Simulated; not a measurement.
# Effective band structure of Sr4Al7Zn (Al on 88 % of the Zn sites, one arrangement)

How much of the parent's band structure survives the second element in Sr4Al7Zn (Al on 88 % of the Zn sites, one arrangement)?

Calculated with an electronic-structure code; DFT, PBEsol, plane-wave PAW, default files, scalar-relativistic.

The structure was built from a prototype and need not be the compound's stable phase.

### Step 1. The starting structure

It takes space group Pm (No. 6, monoclinic). The conventional cell has a = 7.895 Å, b = 4.804 Å, c = 7.906 Å, α = 90.00°, β = 90.00°, γ = 90.00°. Nearest to Sr lie 11 Al at 3.31 to 3.55 Å and 1 Zn at 3.40 Å. Nearest to Sr lie 10 Al at 3.31 to 3.55 Å and 2 Zn at 3.55 Å. Nearest to Sr lie 10 Al at 3.31 to 3.55 Å and 2 Zn at 3.31 Å. Sr has 11 Al at 3.31 to 3.55 Å and 1 Zn at 3.32 Å nearest. Nearest to Al lie 4 Al at 2.75 to 2.99 Å and 6 Sr at 3.31 to 3.55 Å. Nearest to Al lie 2 Zn at 2.75 Å and 2 Al at 2.78 to 2.99 Å and 6 Sr at 3.31 to 3.55 Å. It derives from SrZn2. How the cell was made: substitutional alloy; site: Zn; solute: Al; fraction 0.875; sites picked by the rule 'random', which a small cell need not show; lattice typed at the start. Farther neighbours are not listed.

### Step 2. Relaxing the atoms

Atoms near a foreign or missing neighbour move off the ideal sites, so they are relaxed first.

Input file input.yaml:

```yaml
crystal:
  lattice:
    - [-4.8043865575, 0.0, -7.8946445427]
    - [4.8043865575, 0.0, -7.8946445427]
    - [4.8043865575, -7.906002965, 0.0]
  atoms:
    - { symbol: Sr, position: [0.151, 0.901, 0.25] }
    - { symbol: Sr, position: [0.901, 0.651, 0.75] }
    - { symbol: Sr, position: [0.651, 0.401, 0.25] }
    - { symbol: Sr, position: [0.401, 0.151, 0.75] }
    - { symbol: Sr, position: [0.599, 0.849, 0.25] }
    - { symbol: Sr, position: [0.349, 0.599, 0.75] }
    - { symbol: Sr, position: [0.099, 0.349, 0.25] }
    - { symbol: Sr, position: [0.849, 0.099, 0.75] }
    - { symbol: Al, position: [0.448, 0.887, 0.561] }
    - { symbol: Al, position: [0.198, 0.637, 0.061] }
    - { symbol: Al, position: [0.948, 0.387, 0.561] }
    - { symbol: Al, position: [0.698, 0.137, 0.061] }
    - { symbol: Al, position: [0.387, 0.448, 0.439] }
    - { symbol: Al, position: [0.137, 0.198, 0.939] }
    - { symbol: Al, position: [0.887, 0.948, 0.439] }
    - { symbol: Al, position: [0.637, 0.698, 0.939] }
    - { symbol: Al, position: [0.302, 0.863, 0.939] }
    - { symbol: Al, position: [0.052, 0.613, 0.439] }
    - { symbol: Al, position: [0.802, 0.363, 0.939] }
    - { symbol: Al, position: [0.552, 0.113, 0.439] }
    - { symbol: Zn, position: [0.363, 0.302, 0.061] }
    - { symbol: Al, position: [0.113, 0.052, 0.561] }
    - { symbol: Zn, position: [0.863, 0.802, 0.061] }
    - { symbol: Al, position: [0.613, 0.552, 0.561] }
kpoints:
  mp_grid: { grid: [4, 4, 4] }
scf:
  occupations: { method: fermi_dirac, width: 0.05 }
  n_extra_bands: 25
hamiltonian:
  xc: pbesol
  pseudopotentials: { kind: paw }
output:
  forces: true
relax:
  f_tol: 0.04
  max_steps: 40
```

On the command line:

```sh
$ dft run input.yaml --threads 4 --pin off --max-ram 12288MiB --backend cpu --events-out ev --progress --plain --runs-dir out
```

Numbers of over 12 decimals in the logs are rounded to 6 here.

What it wrote:

```text
scf.n_extra_bands = 25 over 73 filled bands (N_el = 146.0): the run solves 98 bands
Engine: dft, aarch64-unknown-linux-gnu
Pseudopotentials: kind: paw
Pseudopotential: Sr, paw, valence charge 10, recommended cutoff 420 eV (normal), Sr.paw
Pseudopotential: Al, paw, valence charge 3, recommended cutoff 420 eV (normal), Al.paw
Pseudopotential: Zn, paw, valence charge 12, recommended cutoff 420 eV (normal), Zn.paw
Functional definition: PBEsol
  exchange = pbesol_x
  correlation = pbesol_c
Crystal: 24 atoms, lattice volume = 599.732 Å³
Basis set: ecut = 420 eV, 11785 PW (Γ), exchange–correlation on 128×128×128 points (8 copies of the dense FFT grid, shifted against one another)
Bands: 98, of which v1, the nominal top of the filled ones, is band 73 counted from 1 (72 counted from 0)
Symmetry: 4 space group operations
Space group: Pm (ITA 6), of the structure as read, at distance tolerance 8.4e-5 Å
k-points: 24 of 64 (time reversal used)
Non-local potential: Sr, projectors of the file, l = 0: 3, l = 1: 2, l = 2: 2
Non-local potential: Al, projectors of the file, l = 0: 2, l = 1: 2, l = 2: 1
Non-local potential: Zn, projectors of the file, l = 0: 2, l = 1: 2, l = 2: 3, l = 3: 1
PAW form: soft (Blöchl's): semilocal exchange-correlation on the pseudo side does not see the compensation charge
PAW frozen core: Sr, regenerated for the run's functional, and the local potential with it (the file was generated under x = pbe(κ = 0.804, μ = 0.219515), c = pbe(β = 0.066725))
PAW frozen core: Al, regenerated for the run's functional, and the local potential with it (the file was generated under x = pbe(κ = 0.804, μ = 0.219515), c = pbe(β = 0.066725))
PAW frozen core: Zn, regenerated for the run's functional, and the local potential with it (the file was generated under x = pbe(κ = 0.804, μ = 0.219515), c = pbe(β = 0.066725))
PAW one-centre angular grid: Sr, 110 points (default); XC on 64 Gauss nodes
PAW one-centre angular grid: Al, 110 points (default); XC on 64 Gauss nodes
PAW one-centre angular grid: Zn, 590 points (default); XC on 64 Gauss nodes
Initial density: superposition of atomic densities (neutral atoms: chi_scale 0, normalization atom), corrected by the library's trained network
Initial wavefunctions: pseudopotential atomic-orbital guess
Functional: x = pbesol(κ = 0.804, μ = 0.123457), c = pbesol(β = 0.046)
SCF iter   1: F=—  HF=-41849.301833 eV  |F-HF|=—  |Δ(HF+E_count)|=         —  Δρ=2.47e-3  dr2=1.86e-1  ethr=1.77e-3  ⟨swp⟩=11.3  Hψ=14610  notcnv=0  defer=86
preconditioner: auto → Kerker (q_TF=auto, 2.156 Å⁻¹)  [metal: Δε(μ)=0.019 eV  Ē_g=5.871 eV  σ=0.050 eV  W_gap=0.09  n_scr=102 (ndim 8)  ℏωp=13.7 eV  f_vac=0.000  D(μ)=4.70/eV (n_scr^D=16)]
SCF iter   2: F=—  HF=-41849.277920 eV  |F-HF|=—  |Δ(HF+E_count)|=   2.39e-2  Δρ=1.59e-3  dr2=8.60e-2  ethr=1.27e-4  ⟨swp⟩=1.7  Hψ=2793  notcnv=0  defer=120
SCF iter   3: F=—  HF=-41849.260158 eV  |F-HF|=—  |Δ(HF+E_count)|=   1.78e-2  Δρ=4.93e-4  dr2=1.81e-3  ethr=5.89e-5  ⟨swp⟩=2.2  Hψ=3116  notcnv=0  defer=120
SCF iter   4: F=—  HF=-41849.260516 eV  |F-HF|=—  |Δ(HF+E_count)|=   3.58e-4  Δρ=4.79e-4  dr2=1.06e-3  ethr=1.24e-6  ⟨swp⟩=2.0  Hψ=3609  notcnv=0  defer=189
SCF iter   5: F=—  HF=-41849.260030 eV  |F-HF|=—  |Δ(HF+E_count)|=   4.87e-4  Δρ=8.29e-5  dr2=8.56e-5  ethr=7.26e-7  ⟨swp⟩=2.2  Hψ=3295  notcnv=0  defer=196
SCF iter   6: F=-41849.260010 eV  HF=-41849.260015 eV  |F-HF|=4.95e-6  |Δ(HF+E_count)|=   1.50e-5  Δρ=3.17e-5  dr2=1.13e-5  ethr=2.74e-8  ⟨swp⟩=5.0  Hψ=7757  notcnv=0
SCF 1 converged in 6 iterations: F = -41849.260010 eV  dr2 = 1.13e-5
  greatest PAW one-centre occupation: 0.987 electrons in one spin orbital (limit 2), on the Sr atom at site 3 (counted from 0), in its partial waves of l = 0
relax step   1: F+E_penalty+E_count = -41849.26000975 eV  Δ(F+E_penalty+E_count) = +0.000e0 eV  max|allowed force component| = 3.669e-1 eV/Å  Δτ_max = 0.0000 Å  (6 SCF iters, dr2 threshold 4.00e-5 eV, accepted)
Initial density: handed on by an earlier stage of this run
Initial wavefunctions: those handed on with the density
iter 1 solved again at ethr=2.81e-4 eV; its pass at ethr=3.10e-3 eV (dr2=4.11e-1 eV) is discarded
SCF iter   1: F=—  HF=-41849.522452 eV  |F-HF|=—  |Δ(HF+E_count)|=         —  Δρ=3.64e-3  dr2=4.12e-1  ethr=2.81e-4  ⟨swp⟩=1.2  Hψ=9324  notcnv=0  defer=193
preconditioner: auto → Kerker (q_TF=auto, 2.156 Å⁻¹)  [metal: Δε(μ)=0.041 eV  Ē_g=5.907 eV  σ=0.050 eV  W_gap=0.20  n_scr=102 (ndim 8)  ℏωp=13.7 eV  f_vac=0.000  D(μ)=4.51/eV (n_scr^D=16)]
SCF iter   2: F=—  HF=-41849.471860 eV  |F-HF|=—  |Δ(HF+E_count)|=   5.06e-2  Δρ=2.26e-3  dr2=1.89e-1  ethr=2.81e-4  ⟨swp⟩=1.0  Hψ=2130  notcnv=0  defer=193
SCF iter   3: F=—  HF=-41849.434636 eV  |F-HF|=—  |Δ(HF+E_count)|=   3.72e-2  Δρ=1.11e-3  dr2=5.26e-3  ethr=1.29e-4  ⟨swp⟩=3.2  Hψ=3436  notcnv=0  defer=193
SCF iter   4: F=—  HF=-41849.433052 eV  |F-HF|=—  |Δ(HF+E_count)|=   1.58e-3  Δρ=5.68e-4  dr2=1.93e-3  ethr=3.60e-6  ⟨swp⟩=2.5  Hψ=4185  notcnv=0  defer=210
SCF iter   5: F=—  HF=-41849.432667 eV  |F-HF|=—  |Δ(HF+E_count)|=   3.85e-4  Δρ=1.41e-4  dr2=3.69e-4  ethr=1.32e-6  ⟨swp⟩=2.0  Hψ=2398  notcnv=0  defer=210
SCF iter   6: F=—  HF=-41849.432612 eV  |F-HF|=—  |Δ(HF+E_count)|=   5.43e-5  Δρ=3.40e-5  dr2=2.27e-5  ethr=2.53e-7  ⟨swp⟩=2.9  Hψ=3624  notcnv=0  defer=210
SCF iter   7: F=-41849.432610 eV  HF=-41849.432610 eV  |F-HF|=1.24e-7  |Δ(HF+E_count)|=   2.12e-6  Δρ=7.35e-6  dr2=5.92e-7  ethr=5.76e-9  ⟨swp⟩=5.0  Hψ=7756  notcnv=0
SCF 2 converged in 7 iterations: F = -41849.432610 eV  dr2 = 5.92e-7
  greatest PAW one-centre occupation: 0.987 electrons in one spin orbital (limit 2), on the Sr atom at site 7 (counted from 0), in its partial waves of l = 0
relax step   2: F+E_penalty+E_count = -41849.43261000 eV  Δ(F+E_penalty+E_count) = -1.726e-1 eV  max|allowed force component| = 1.473e-1 eV/Å  Δτ_max = 0.0922 Å  (7 SCF iters, dr2 threshold 8.42e-6 eV, accepted)
SCF iter   1: F=—  HF=-41849.471750 eV  |F-HF|=—  |Δ(HF+E_count)|=         —  Δρ=1.26e-3  dr2=4.71e-2  ethr=2.14e-4  ⟨swp⟩=4.8  Hψ=4894  notcnv=0  defer=219
preconditioner: auto → Kerker (q_TF=auto, 2.156 Å⁻¹)  [metal: Δε(μ)=0.042 eV  Ē_g=5.856 eV  σ=0.050 eV  W_gap=0.20  n_scr=102 (ndim 8)  ℏωp=13.7 eV  f_vac=0.000  D(μ)=4.70/eV (n_scr^D=16)]
SCF iter   2: F=—  HF=-41849.467092 eV  |F-HF|=—  |Δ(HF+E_count)|=   4.66e-3  Δρ=7.47e-4  dr2=2.05e-2  ethr=3.23e-5  ⟨swp⟩=1.2  Hψ=2716  notcnv=0  defer=218
SCF iter   3: F=—  HF=-41849.463085 eV  |F-HF|=—  |Δ(HF+E_count)|=   4.01e-3  Δρ=2.31e-4  dr2=4.14e-4  ethr=1.41e-5  ⟨swp⟩=2.0  Hψ=2675  notcnv=0  defer=218
SCF iter   4: F=—  HF=-41849.463125 eV  |F-HF|=—  |Δ(HF+E_count)|=   4.09e-5  Δρ=2.43e-4  dr2=2.94e-4  ethr=2.84e-7  ⟨swp⟩=2.2  Hψ=3704  notcnv=0  defer=218
SCF iter   5: F=—  HF=-41849.463010 eV  |F-HF|=—  |Δ(HF+E_count)|=   1.16e-4  Δρ=4.42e-5  dr2=2.94e-5  ethr=2.01e-7  ⟨swp⟩=2.0  Hψ=2765  notcnv=0  defer=218
SCF iter   6: F=—  HF=-41849.463502 eV  |F-HF|=—  |Δ(HF+E_count)|=   4.92e-4  Δρ=1.15e-5  dr2=2.36e-6  ethr=2.01e-8  ⟨swp⟩=2.0  Hψ=2995  notcnv=0  defer=218
SCF iter   7: F=—  HF=-41849.463501 eV  |F-HF|=—  |Δ(HF+E_count)|=   3.79e-7  Δρ=2.99e-6  dr2=1.09e-7  ethr=1.61e-9  ⟨swp⟩=2.8  Hψ=3709  notcnv=0  defer=218
SCF iter   8: F=-41849.463501 eV  HF=-41849.463501 eV  |F-HF|=4.48e-9  |Δ(HF+E_count)|=   9.31e-9  Δρ=9.34e-7  dr2=7.00e-9  ethr=6.85e-11  ⟨swp⟩=4.1  Hψ=7452  notcnv=0
SCF 3 converged in 8 iterations: F = -41849.463501 eV  dr2 = 7.00e-9
relax step   3: F+E_penalty+E_count = -41849.46350124 eV  Δ(F+E_penalty+E_count) = -3.089e-2 eV  max|allowed force component| = 1.868e-2 eV/Å  Δτ_max = 0.0323 Å  (8 SCF iters, accepted)
SCF converged after 8 iterations
Free energy (F): -41849.463501 eV
Harris-Foulkes:  -41849.463501 eV  (|F-HF|=4.48e-9)
Internal energy: -41849.422290 eV  (E = F + TS)
E sigma→0 (E₀):  -41849.442896 eV
Entropy (-TS):   -0.041211 eV (-1.717 meV/atom)
Fermi energy:    7.020430 eV
--- Per-component energies (eV) ---
  E_band       = -702.010965
  E_kinetic    = 2521.772834
  E_local      = -10268.165318  (includes V_loc(G=0)·N_el)
  E_nonlocal   = 2994.716535
  E_hartree    = 3500.020209
  E_xc         = -2183.631666
  E_vxc        = -1789.085197  (∫ρ·V_xc dr)
  E_paw        = -31095.335400  (= ΣΔE_a)
  E_vpaw       = -1161.294048  (= ΣTr[D̂ρ^β])
  E_aug_tail   = -0.000752  (compensation charges beyond the density's cutoff)
  E_ewald      = -7321.736168
  E_core_change = 2.937436  (= ΣΔE_core)
  E_smearing   = -0.041211  (= −TS)
  E_closure    = 0.000000  (closes the sum)
  Σ components = -41849.463501   (vs F -41849.463501, Δ=0.00e0)
--- Forces (eV/Å), atoms counted from 1 ---
  atom   1  Sr    -0.00000000    -0.00081094    -0.01326450
  atom   2  Sr    -0.00000000     0.00722685    -0.00810972
  atom   3  Sr    -0.00000000    -0.00081094    -0.01326450
  atom   4  Sr    -0.00000000     0.00722685    -0.00810972
  atom   5  Sr     0.00000000     0.01148811     0.01707843
  atom   6  Sr     0.00000000    -0.00209947     0.01279417
  atom   7  Sr     0.00000000     0.01148811     0.01707843
  atom   8  Sr     0.00000000    -0.00209947     0.01279417
  atom   9  Al    -0.00000000    -0.00279150     0.01011467
  atom  10  Al    -0.00000000     0.00338956    -0.00131574
  atom  11  Al    -0.00000000    -0.00279150     0.01011467
  atom  12  Al    -0.00000000     0.00338956    -0.00131574
  atom  13  Al    -0.00000000    -0.00391604     0.00042720
  atom  14  Al    -0.00000000    -0.01392200    -0.00922655
  atom  15  Al    -0.00000000    -0.00391604     0.00042720
  atom  16  Al    -0.00000000    -0.01392200    -0.00922655
  atom  17  Al     0.00000000     0.00041937    -0.01042356
  atom  18  Al     0.00000000     0.01868047    -0.00422585
  atom  19  Al     0.00000000     0.00041937    -0.01042356
  atom  20  Al     0.00000000     0.01868047    -0.00422585
  atom  21  Zn     0.00000000    -0.01861965     0.01026819
  atom  22  Al     0.00000000     0.00096668    -0.00411888
  atom  23  Zn     0.00000000    -0.01861965     0.01026819
  atom  24  Al     0.00000000     0.00096668    -0.00411888
  max |Σ_I F_I| component: 2.29e-5 eV/Å
--- Relaxed structure (3 steps of the walk, 3 accepted, 0 SCFs on fresh bases) ---
  F+E_penalty+E_count = -41849.46350124 eV   max|allowed force component| = 1.868e-2 eV/Å
  atoms:
    - { symbol: Sr, position: [0.148105, 0.900355, 0.247750] }
    - { symbol: Sr, position: [0.901682, 0.649410, 0.752272] }
    - { symbol: Sr, position: [0.648105, 0.400355, 0.247750] }
    - { symbol: Sr, position: [0.401682, 0.149410, 0.752272] }
    - { symbol: Sr, position: [0.598513, 0.854377, 0.244135] }
    - { symbol: Sr, position: [0.349871, 0.595834, 0.754037] }
    - { symbol: Sr, position: [0.098513, 0.354377, 0.244135] }
    - { symbol: Sr, position: [0.849871, 0.095834, 0.754037] }
    - { symbol: Al, position: [0.454189, 0.885324, 0.568865] }
    - { symbol: Al, position: [0.201371, 0.633646, 0.067725] }
    - { symbol: Al, position: [0.954189, 0.385324, 0.568865] }
    - { symbol: Al, position: [0.701371, 0.133646, 0.067725] }
    - { symbol: Al, position: [0.384677, 0.453384, 0.431293] }
    - { symbol: Al, position: [0.139360, 0.203647, 0.935712] }
    - { symbol: Al, position: [0.884677, 0.953384, 0.431293] }
    - { symbol: Al, position: [0.639360, 0.703647, 0.935712] }
    - { symbol: Al, position: [0.296679, 0.863235, 0.933444] }
    - { symbol: Al, position: [0.045683, 0.615275, 0.430408] }
    - { symbol: Al, position: [0.796679, 0.363235, 0.933444] }
    - { symbol: Al, position: [0.545683, 0.115275, 0.430408] }
    - { symbol: Zn, position: [0.364846, 0.299703, 0.065143] }
    - { symbol: Al, position: [0.115026, 0.045811, 0.569216] }
    - { symbol: Zn, position: [0.864846, 0.799703, 0.065143] }
    - { symbol: Al, position: [0.615026, 0.545811, 0.569216] }
```

Wall time 74 s (4 threads of Arm Neoverse V2, shared host); peak memory 2 GiB.

Step by step:

```
step  energy less that of the first step (eV)  largest force component (eV/Å)
   1                                   0.0000                          0.3669
   2                                  -0.1726                          0.1473
   3                                  -0.2035                          0.0187
```

The run keeps the 4 symmetry operations that it works with, so distortions that break them were not tested.

The atoms that moved most (Å):

| atom | dx | dy | dz | length |
| --- | --- | --- | --- | --- |
| Al18 | 0.000 | 0.068 | 0.032 | 0.075 |
| Al20 | 0.000 | 0.068 | 0.032 | 0.075 |
| Al22 | 0.000 | -0.065 | 0.033 | 0.073 |
| Al24 | 0.000 | -0.065 | 0.033 | 0.073 |
| Al9 | 0.000 | -0.062 | -0.036 | 0.072 |
| Al11 | 0.000 | -0.062 | -0.036 | 0.072 |
| Al14 | 0.000 | 0.026 | -0.063 | 0.068 |
| Al16 | 0.000 | 0.026 | -0.063 | 0.068 |

This step gave:

```
free energy             : -41849.4635 eV
energy at zero smearing : -41849.4429 eV
smearing term TS        : 0.04121 eV
Fermi energy            : 7.020 eV
symmetry operations     : 4
```

The relaxation ends 8.5 meV an atom lower, with a largest force component of 0.019 eV/Å.

(Continued in part 2 of 3.)

[Logs are printed without paths, hosts, clocks, repeated set-up lines and the standing remarks that a program may print on its own settings, such as how far it seeks lower states.]

[Hosts, paths, dates, database ids (printed as entryN), source tags and the programs' standing remarks are cut or masked in the printed files.]

[Maps of the electrostatic potential energy from the program leave out the sawtooth potential of an applied field or a dipole correction, so their vacuum need not be flat; work functions include it.]
